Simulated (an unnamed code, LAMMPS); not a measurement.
# How settings change the result for glassy 61P2O5-28SrO-11Al2O3 (mol %) (97 atoms), part 2 of 3

Aim: see how far forces, energy, pressure and gap of glassy 61P2O5-28SrO-11Al2O3 (mol %) (97 atoms) move when the settings change, and what each change costs. A setting counts as converged where the r.m.s. difference of forces stays under 1 % of the r.m.s. force.

unnamed code; Kohn-Sham DFT, PBE, PAW (set soft_2), plane waves.

The cell: 22 P, 5 Sr, 4 Al and 66 O. The quench rate of 500 K/ps is many orders above laboratory rates. The starting topology of bonds comes from the classical model. Only the Γ point is sampled in the main run, in a cell whose shortest periodic width is 11 Å.

So far. Step 3 (Plane-wave single point): The r.m.s. force component of 1.6 eV/Å and the pressure of 2.5 GPa set the scale for the differences below.

## 4. Own harder PAW set (930 eV)

Another set of potentials is tried, to see how much of the result hangs on them. The valence count goes from 568 to 600 electrons, so the frozen core changes too. Besides, the cutoff goes from 420 to 930 eV.

This step: Kohn-Sham DFT, PBE, PAW (dft set), plane waves (unnamed code).

input.yaml

```yaml
crystal:
  lattice:
    - [11.09234, 0.0, 0.0]
    - [0.0, 11.09234, 0.0]
    - [0.0, 0.0, 11.09234]
  atoms:
    [... the 97 atom lines of step 3 ...]
kpoints:
  mp_grid: { grid: [1, 1, 1] }
hamiltonian:
  xc: pbe
  pseudopotentials: { kind: paw, source: dft }
scf:
  occupations: { method: fixed }
output:
  forces: true
  stress: true
  populations: true
  dos:
    method: { smearing: { sigma: 0.08 } }
    de: 0.1
    projected: { site_lists: { Al: [Al], O: [O], P: [P], Sr: [Sr] } }
  eigenvalues: true
```

Run with:

```sh
dft run input.yaml --threads 4 --pin off --max-ram 8192MiB --backend cpu --events-out ev --progress --plain --runs-dir out
```

Numbers of over 12 decimals in the logs are rounded to 6 here.

What it wrote:

```text
[...]
Crystal: 97 atoms, lattice volume = 1364.802 Å³
Basis set: ecut = 930 eV, 87703 PW (Γ), exchange–correlation on 250×250×250 points (8 copies of the dense FFT grid, shifted against one another)
Bands: 397, of which v1, the nominal top of the filled ones, is band 300 counted from 1 (299 counted from 0)
Symmetry: 1 space group operations
[...]
k-points: 1
[...]
SCF iter   1: F=—  HF=-81645.317707 eV  |F-HF|=—  |Δ(HF+E_count)|=         —  Δρ=1.26e-1  dr2=4.00e2  ethr=3.10e-3  ⟨swp⟩=6.0  Hψ=1628  notcnv=0  defer=93
[...]
SCF iter  13: F=—  HF=-81565.897598 eV  |F-HF|=—  |Δ(HF+E_count)|=   2.73e-7  Δρ=3.60e-6  dr2=1.79e-7  ethr=3.66e-10  ⟨swp⟩=3.0  Hψ=539  notcnv=0  defer=95
SCF iter  14: F=-81565.897598 eV  HF=-81565.897598 eV  |F-HF|=1.31e-8  |Δ(HF+E_count)|=   1.40e-7  Δρ=2.03e-6  dr2=4.65e-8  ethr=1.67e-11  ⟨swp⟩=22.0  Hψ=3335  notcnv=0
SCF 1 converged in 14 iterations: F = -81565.897598 eV  dr2 = 4.65e-8
[...]
SCF converged after 14 iterations
Free energy (F): -81565.897598 eV
[...]
Internal energy: -81565.897598 eV  (E = F + TS)
E sigma→0 (E₀):  -81565.897598 eV
Fermi energy:    5.414268 eV
[...]
Σ components = -81565.897598   (vs F -81565.897598, Δ=0.00e0)
--- Forces (eV/Å), atoms counted from 1 ---
  atom   1  P     -1.02138512     0.70217500     2.26030823
  atom   2  P      0.15586227     0.20450883     2.97970068
  atom   3  P     -0.01200093     3.16573929     1.89424872
  atom   4  P     -2.15014216     2.34992941    -0.58558831
[...]
atom  97  O     -0.60142150     0.35396251     0.00224386
  max |Σ_I F_I| component: 5.40e-5 eV/Å
--- Stress (GPa, compression-positive) ---
        3.110255      -0.396391       0.349891
       -0.396391       2.673252      -0.397375
        0.349892      -0.397375       1.646319
  P = ⅓ Tr σ = 2.4766 GPa (24.766 kbar)
--- Band table (eV) ---
[...]
--- Löwdin populations: 97 sites ---
  site symbol       q [e]
     0      P      2.9003
     1      P      2.7710
     2      P      2.7670
[...]
96      O      6.7903
  spilling = 0.015285 (of n_electrons = 600.000000)
```

The job ended after 2.7 min (4 threads of AMD EPYC 7R43, shared host; peak memory 5.6 GiB).

Keys that differ from the reference: hamiltonian.pseudopotentials.kind = "paw" and hamiltonian.pseudopotentials.source = "dft".

Forces differ from the reference by 7.6 meV/Å r.m.s., 0.47 % of their size; the pressure by -0.023 GPa and the gap by -0.0076 eV. It took 2.7 min and 14 cycles; the reference's time can't be set against it, since the two runs asked for unlike analyses.

## 5. K-mesh 2×2×2

Large cells are often run on few k-points; this run checks whether the reference had enough.

This step: Kohn-Sham DFT, PBE, PAW (set soft_2), plane waves (unnamed code).

input.yaml, the sections that differ from step 4:

```yaml
kpoints:
  mp_grid: { grid: [2, 2, 2] }
hamiltonian:
  xc: pbe
output:
  forces: true
  stress: true
  populations: true
  dos:
    method: { smearing: { sigma: 0.15 } }
    de: 0.1
    projected: { site_lists: { Al: [Al], O: [O], P: [P], Sr: [Sr] } }
  eigenvalues: true
# crystal, scf: as in step 4
```

What it wrote:

```text
[...]
Crystal: 97 atoms, lattice volume = 1364.802 Å³
Basis set: ecut = 420 eV, 26745 PW (Γ), exchange–correlation on 150×150×150 points (8 copies of the dense FFT grid, shifted against one another)
Bands: 381, of which v1, the nominal top of the filled ones, is band 284 counted from 1 (283 counted from 0)
Symmetry: 1 space group operations
[...]
k-points: 8
[...]
SCF iter   1: F=—  HF=-73988.618847 eV  |F-HF|=—  |Δ(HF+E_count)|=         —  Δρ=5.88e-3  dr2=9.08e-1  ethr=1.77e-3  ⟨swp⟩=7.2  Hψ=12393  notcnv=0  defer=757
[...]
SCF iter  10: F=—  HF=-73988.311986 eV  |F-HF|=—  |Δ(HF+E_count)|=   1.02e-7  Δρ=4.55e-6  dr2=2.79e-7  ethr=2.34e-10  ⟨swp⟩=3.0  Hψ=4556  notcnv=0  defer=759
SCF iter  11: F=-73988.311986 eV  HF=-73988.311986 eV  |F-HF|=1.73e-8  |Δ(HF+E_count)|=   7.59e-8  Δρ=1.23e-6  dr2=2.57e-8  ethr=1.76e-11  ⟨swp⟩=26.5  Hψ=27442  notcnv=0
SCF 1 converged in 11 iterations: F = -73988.311986 eV  dr2 = 2.57e-8
[...]
SCF converged after 11 iterations
Free energy (F): -73988.311986 eV
[...]
Internal energy: -73988.311986 eV  (E = F + TS)
E sigma→0 (E₀):  -73988.311986 eV
Fermi energy:    5.319181 eV
[...]
Σ components = -73988.311986   (vs F -73988.311986, Δ=0.00e0)
--- Forces (eV/Å), atoms counted from 1 ---
  atom   1  P     -1.02916093     0.70673255     2.24915234
  atom   2  P      0.16335385     0.19455057     2.95750223
  atom   3  P     -0.01522544     3.15545479     1.88946202
  atom   4  P     -2.13548690     2.34352316    -0.59130096
[...]
atom  97  O     -0.60017936     0.36179799    -0.00338171
  max |Σ_I F_I| component: 1.42e-4 eV/Å
--- Stress (GPa, compression-positive) ---
        3.143686      -0.397126       0.344600
       -0.397126       2.696097      -0.398005
        0.344606      -0.398007       1.680131
  P = ⅓ Tr σ = 2.5066 GPa (25.066 kbar)
--- Band table (eV; the first three rows and the last of 8) ---
[...]
--- Löwdin populations: 97 sites ---
  site symbol       q [e]
     0      P      2.8846
     1      P      2.7602
     2      P      2.7545
[...]
96      O      6.7956
  spilling = 0.017041 (of n_electrons = 568.000000)
```

Run time: 6.2 min. Hardware: 4 threads; peak memory 6 GiB; 24 min of CPU time.

The program notes that it cut back its work space to fit the memory limit.

Forces differ from the reference by 3.6 meV/Å r.m.s., 0.22 % of their size, well within a tolerance of 1 %; the energy by -0.40 meV/atom and the gap by +0.0052 eV. It took 6.2 min and 11 cycles; the reference's time can't be set against it, since the two runs asked for unlike analyses.

## 6. Cutoff 350 eV

The basis is cut, and this run measures the price in accuracy. It goes from 420 to 350 eV.

input.yaml, the sections that differ from step 5:

```yaml
kpoints:
  mp_grid: { grid: [1, 1, 1] }
output:
  forces: true
  stress: true
  populations: true
  dos:
    method: { smearing: { sigma: 0.08 } }
    de: 0.1
    projected: { site_lists: { Al: [Al], O: [O], P: [P], Sr: [Sr] } }
  eigenvalues: true
basis:
  ecutwfc: "350 eV"
# crystal, hamiltonian, scf: as in step 5
```

What it wrote:

```text
Warning: basis.ecutwfc = 350 eV is below the records' recommended 420 eV, and the density's cutoff is lower with it unless basis.ecutrho_ratio is high enough to keep the records' density cutoff: compare with a run at a higher cutoff
[...]
Crystal: 97 atoms, lattice volume = 1364.802 Å³
Basis set: ecut = 350 eV, 20341 PW (Γ), exchange–correlation on 144×144×144 points (8 copies of the dense FFT grid, shifted against one another)
Bands: 381, of which v1, the nominal top of the filled ones, is band 284 counted from 1 (283 counted from 0)
Symmetry: 1 space group operations
[...]
k-points: 1
[...]
SCF iter   1: F=—  HF=-73982.912917 eV  |F-HF|=—  |Δ(HF+E_count)|=         —  Δρ=7.66e-3  dr2=9.53e-1  ethr=1.77e-3  ⟨swp⟩=7.0  Hψ=1534  notcnv=0  defer=94
[...]
SCF iter  10: F=—  HF=-73982.647989 eV  |F-HF|=—  |Δ(HF+E_count)|=   3.96e-9  Δρ=3.55e-6  dr2=1.83e-7  ethr=3.17e-10  ⟨swp⟩=3.0  Hψ=549  notcnv=0  defer=95
SCF iter  11: F=-73982.647989 eV  HF=-73982.647989 eV  |F-HF|=5.63e-9  |Δ(HF+E_count)|=   1.14e-7  Δρ=1.49e-6  dr2=3.09e-8  ethr=1.76e-11  ⟨swp⟩=25.0  Hψ=3368  notcnv=0
SCF 1 converged in 11 iterations: F = -73982.647989 eV  dr2 = 3.09e-8
[...]
SCF converged after 11 iterations
Free energy (F): -73982.647989 eV
[...]
Internal energy: -73982.647989 eV  (E = F + TS)
E sigma→0 (E₀):  -73982.647989 eV
Fermi energy:    5.323048 eV
[...]
Σ components = -73982.647989   (vs F -73982.647989, Δ=0.00e0)
--- Forces (eV/Å), atoms counted from 1 ---
  atom   1  P     -1.04637043     0.70054799     2.24086227
  atom   2  P      0.15906314     0.18100939     2.95853528
  atom   3  P     -0.01508103     3.14860453     1.87912218
  atom   4  P     -2.13186001     2.34199905    -0.58026484
[...]
atom  97  O     -0.59736824     0.35305539    -0.00644433
  max |Σ_I F_I| component: 1.52e-4 eV/Å
--- Stress (GPa, compression-positive) ---
        3.044122      -0.392182       0.347251
       -0.392181       2.595350      -0.396744
        0.347257      -0.396746       1.578887
  P = ⅓ Tr σ = 2.4061 GPa (24.061 kbar)
--- Band table (eV) ---
[...]
--- Löwdin populations: 97 sites ---
  site symbol       q [e]
     0      P      2.8802
     1      P      2.7559
     2      P      2.7498
[...]
96      O      6.8000
  spilling = 0.016779 (of n_electrons = 568.000000)
```

Elapsed: 28 s, on 4 threads; peak memory 1.5 GiB.

The program notes that the cutoff lies under the one recommended for these potentials.

Forces differ from the reference by 7.2 meV/Å r.m.s., 0.44 % of their size, within a tolerance of 1 %; the energy by +58 meV/atom, the pressure by -0.093 GPa and the gap by -0.008 eV.

## 7. Functional r2SCAN (500 eV)

The meta-GGA r2SCAN uses the kinetic energy density as well as the density and its gradient. Besides, the cutoff goes from 420 to 500 eV.

This step: Kohn-Sham DFT, r2SCAN, PAW (set soft_2), plane waves (unnamed code).

input.yaml, the sections that differ from step 6:

```yaml
hamiltonian:
  xc: r2scan
output:
  forces: true
  stress: true
  populations: true
  dos:
    method: { smearing: { sigma: 0.1 } }
    de: 0.1
    projected: { site_lists: { Al: [Al], O: [O], P: [P], Sr: [Sr] } }
  eigenvalues: true
# crystal, kpoints, scf: as in step 6
# basis: removed
```

What it wrote:

```text
[...]
Crystal: 97 atoms, lattice volume = 1364.802 Å³
Basis set: ecut = 500 eV, 34697 PW (Γ), exchange–correlation on 324×324×324 points (64 copies of the dense FFT grid, shifted against one another)
Bands: 381, of which v1, the nominal top of the filled ones, is band 284 counted from 1 (283 counted from 0)
Symmetry: 1 space group operations
[...]
k-points: 1
[...]
SCF iter   1: F=—  HF=-74216.735549 eV  |F-HF|=—  |Δ(HF+E_count)|=         —  Δρ=1.06e-2  dr2=2.22e0  dr2_τ=9.55e0  ethr=1.77e-3  ⟨swp⟩=8.0  Hψ=1581  notcnv=0  defer=95
[...]
SCF iter  10: F=—  HF=-74218.558494 eV  |F-HF|=—  |Δ(HF+E_count)|=   6.43e-7  Δρ=4.07e-6  dr2=2.32e-7  dr2_τ=2.62e-8  ethr=1.62e-10  ⟨swp⟩=3.0  Hψ=664  notcnv=0  defer=95
SCF iter  11: F=-74218.558494 eV  HF=-74218.558494 eV  |F-HF|=2.08e-8  |Δ(HF+E_count)|=   1.42e-7  Δρ=1.51e-6  dr2=3.32e-8  dr2_τ=3.86e-9  ethr=1.76e-11  ⟨swp⟩=26.0  Hψ=3444  notcnv=0
SCF 1 converged in 11 iterations: F = -74218.558494 eV  dr2 = 3.32e-8
[...]
SCF converged after 11 iterations
Free energy (F): -74218.558494 eV
[...]
Internal energy: -74218.558494 eV  (E = F + TS)
E sigma→0 (E₀):  -74218.558494 eV
Fermi energy:    4.962583 eV
[...]
Σ components = -74218.558494   (vs F -74218.558494, Δ=0.00e0)
--- Forces (eV/Å), atoms counted from 1 ---
  atom   1  P     -0.85824325     0.71554047     2.40371657
  atom   2  P      0.15905510     0.30543681     3.20177772
  atom   3  P     -0.03448408     3.39085697     1.94079202
  atom   4  P     -2.21768478     2.48558161    -0.60222170
[...]
atom  97  O     -0.44289193    -0.13179060    -0.00906599
  max |Σ_I F_I| component: 1.24e-4 eV/Å
--- Stress (GPa, compression-positive) ---
       -1.986195      -0.479700       0.423516
       -0.479703      -2.383957      -0.381469
        0.423515      -0.381466      -3.512220
  P = ⅓ Tr σ = -2.6275 GPa (-26.275 kbar)
--- Band table (eV) ---
[...]
--- Löwdin populations: 97 sites ---
  site symbol       q [e]
     0      P      2.8067
     1      P      2.6903
     2      P      2.6834
[...]
96      O      6.8264
  spilling = 0.016846 (of n_electrons = 568.000000)
```

The job ended after 65 s (4 threads; peak memory 3.6 GiB).

Forces differ from the reference by 246 meV/Å r.m.s., 15 % of their size; the pressure by -5.1 GPa and the gap by +0.65 eV.

## 8. A changed input

A doubtful change is made on purpose, to see how the program answers.

This step: Kohn-Sham DFT, PBE, PAW (set soft_2), plane waves (unnamed code).

input.yaml, the sections that differ from step 7:

```yaml
hamiltonian:
  xc: pbe
scf:
  occupations: { method: fermi_dirac, width: 0.3 }
  n_extra_bands: 0
  max_iter: 75
output:
  forces: true
# crystal, kpoints: as in step 7
```

What it wrote:

```text
Error: inconsistent input (scf.n_extra_bands, scf.occupations.method): n_bands = 284 leaves no empty band above the 284 bands per channel that the deck's 568 electrons occupy, and the occupations search for the Fermi level (a smearing at a finite width, or tetrahedra): [...]
```

Elapsed: 0.14 s, on 4 threads; peak memory 0.096 GiB.

The run ended with an error.

The program's message: “Error: inconsistent input (scf.n_extra_bands, scf.occupations.method): n_bands = 284 leaves no empty band above the 284 bands per channel that the deck's 568 electrons occupy, and the occupations sear …”

The fault in the input: too few bands (scf.n_extra_bands = 0, scf.occupations.method = "fermi_dirac" and scf.occupations.width = 0.3). The fix is to take out scf.n_extra_bands.

## 9. Another setting: basis.ecutwfc = "450 eV"

Changed here: basis.ecutwfc = "450 eV".

input.yaml, the sections that differ from step 8:

```yaml
scf:
  occupations: { method: fixed }
output:
  forces: true
  stress: true
  populations: true
  dos:
    method: { smearing: { sigma: 0.15 } }
    de: 0.1
    projected: { site_lists: { Al: [Al], O: [O], P: [P], Sr: [Sr] } }
  eigenvalues: true
basis:
  ecutwfc: "450 eV"
# crystal, kpoints, hamiltonian: as in step 8
```

What it wrote:

```text
[...]
Crystal: 97 atoms, lattice volume = 1364.802 Å³
Basis set: ecut = 450 eV, 29423 PW (Γ), exchange–correlation on 160×160×160 points (8 copies of the dense FFT grid, shifted against one another)
Bands: 381, of which v1, the nominal top of the filled ones, is band 284 counted from 1 (283 counted from 0)
Symmetry: 1 space group operations
[...]
k-points: 1
[...]
SCF iter   1: F=—  HF=-73988.848547 eV  |F-HF|=—  |Δ(HF+E_count)|=         —  Δρ=5.90e-3  dr2=9.09e-1  ethr=1.77e-3  ⟨swp⟩=8.0  Hψ=1573  notcnv=0  defer=95
[...]
SCF iter  10: F=—  HF=-73988.538732 eV  |F-HF|=—  |Δ(HF+E_count)|=   1.92e-9  Δρ=4.69e-6  dr2=2.91e-7  ethr=2.51e-10  ⟨swp⟩=3.0  Hψ=555  notcnv=0  defer=95
SCF iter  11: F=-73988.538733 eV  HF=-73988.538733 eV  |F-HF|=1.85e-8  |Δ(HF+E_count)|=   6.75e-8  Δρ=1.22e-6  dr2=2.57e-8  ethr=1.76e-11  ⟨swp⟩=26.0  Hψ=3423  notcnv=0
SCF 1 converged in 11 iterations: F = -73988.538733 eV  dr2 = 2.57e-8
[...]
SCF converged after 11 iterations
Free energy (F): -73988.538733 eV
[...]
Internal energy: -73988.538733 eV  (E = F + TS)
E sigma→0 (E₀):  -73988.538733 eV
Fermi energy:    5.324697 eV
[...]
Σ components = -73988.538733   (vs F -73988.538733, Δ=0.00e0)
--- Forces (eV/Å), atoms counted from 1 ---
  atom   1  P     -1.03320679     0.70667874     2.25097317
  atom   2  P      0.16105428     0.19587753     2.96061128
  atom   3  P     -0.01378651     3.15560172     1.88888151
  atom   4  P     -2.14123248     2.34366988    -0.59183445
[...]
atom  97  O     -0.60001584     0.36140212    -0.00181549
  max |Σ_I F_I| component: 1.48e-4 eV/Å
--- Stress (GPa, compression-positive) ---
        3.144286      -0.398916       0.348694
       -0.398916       2.701389      -0.396682
        0.348700      -0.396684       1.680928
  P = ⅓ Tr σ = 2.5089 GPa (25.089 kbar)
--- Band table (eV) ---
[...]
--- Löwdin populations: 97 sites ---
  site symbol       q [e]
     0      P      2.8852
     1      P      2.7612
     2      P      2.7551
[...]
96      O      6.7952
  spilling = 0.017082 (of n_electrons = 568.000000)
```

Wall time 50 s (4 threads); peak memory 1.9 GiB.

Forces differ from the reference by 0.89 meV/Å r.m.s., 0.054 % of their size, well within a tolerance of 1 %; the energy by -2.7 meV/atom.

## 10. The ladder side by side

Differences are against the plane-wave reference (Kohn-Sham DFT, PBE, PAW (set soft_2), plane waves), whose r.m.s. force component is 1.63 eV/Å. Energies are set beside the reference only for runs with its functional, potentials and electron count. The program adds a Pulay correction for the finite basis to its stress, so pressure follows the cutoff otherwise than in a code without one. Times are for 4 threads of AMD EPYC 7R43, shared host. The reference's time includes ELF and grids, which some other runs skip.

| run | Δ force, r.m.s. (meV/Å) | share of r.m.s. force (%) | Δ energy (meV/atom) | Δ pressure (GPa) | Δ gap (eV) | cycles | time | host memory (GiB) |
| --- | --- | --- | --- | --- | --- | --- | --- | --- |
| reference | - | - | - | - | - | 11 | 59 s | 1.8 |
| own harder PAW set (930 eV) | 7.6 | 0.467 | - | -0.0227 | -0.0076 | 14 | 2.7 min | 5.6 |
| k-mesh 2×2×2 | 3.65 | 0.224 | -0.404 | 0.0074 | 0.0052 | 11 | 6.2 min | 6.0 |
| cutoff 350 eV | 7.21 | 0.443 | 58.0 | -0.0932 | -0.008 | 11 | 28 s | 1.5 |
| functional r2SCAN (500 eV) | 246 | 15.1 | - | -5.13 | 0.652 | 11 | 65 s | 3.6 |
| basis.ecutwfc = "450 eV" | 0.887 | 0.0545 | -2.74 | 0.0096 | 7.0e-4 | 11 | 50 s | 1.9 |

(Continued in part 3 of 3.)

[Logs are printed without paths, hosts, clocks, repeated set-up lines and the standing remarks that a program may print on its own settings, such as how far it seeks lower states.]

[Hosts, paths, dates, database ids (printed as entryN), source tags and the programs' standing remarks are cut or masked in the printed files.]
